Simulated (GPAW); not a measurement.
Records of electronic-structure calculations.

### Sc2NS2 MXene monolayer: simulated STM images

The cell holds 5 atoms: 2 S, 2 Sc and 1 N. Its edges and angles: a = 3.303 Å, b = 3.303 Å, c = 23.909 Å, α = 90.0°, β = 90.0°, γ = 120.0°. Vacuum lies along c.

```xyz
5
Lattice="3.3031 0.0000 0.0000 -1.6516 2.8606 0.0000 0.0000 0.0000 23.9085" Properties=species:S:1:pos:R:3
S     0.0000    1.9071    9.0000
Sc    1.6516    0.9535   10.6751
N     0.0000    0.0000   11.9542
Sc    0.0000    1.9071   13.2334
S     1.6516    0.9535   14.9085
```

```yaml
method: GPAW, PAW setups; slab in vacuum (and 1 further level or step)
program: GPAW 26.7.0
settings_of_one_run: mode pw, cutoff 500 eV, PBE, k mesh (12, 12), fermi-dirac smearing, smearing width 0.05 eV, nbands 160, dipole on, probe 6.8 Å, height 3 Å, vac 9 Å, STM (-1.5, 2) V
cost: 3 runs, 8.8 min in all on 1 thread of AMD EPYC 9B45 (Zen 5), shared host (the runs of this entry)
notes: The cell holds an odd number of electrons, so without spin polarisation it must come out metallic and without a moment, whatever its true state. The layer’s cell and atoms come from the relaxation; spin-orbit coupling and temperature are left out.
work_function_upper_and_lower_face: 6.800 and 6.789 eV
dipole_along_the_normal: -5.7e-4 e Å
corrugation_at_minus_1p5_v: 0.489 Å
corrugation_at_2_v: 0.443 Å
```

The tip height varies by 0.44 to 0.49 Å over the cell, much the same at every bias tried. Negative sample bias images filled states, positive bias empty ones. The images are of Tersoff-Hamann type: an s-wave tip, no tip-sample forces, heights closer than in a microscope.

[Logs are printed without paths, hosts, clocks, repeated set-up lines and the standing remarks that a program may print on its own settings, such as how far it seeks lower states.]

[Hosts, paths, dates, database ids (printed as entryN), source tags and the programs' standing remarks are cut or masked in the printed files.]
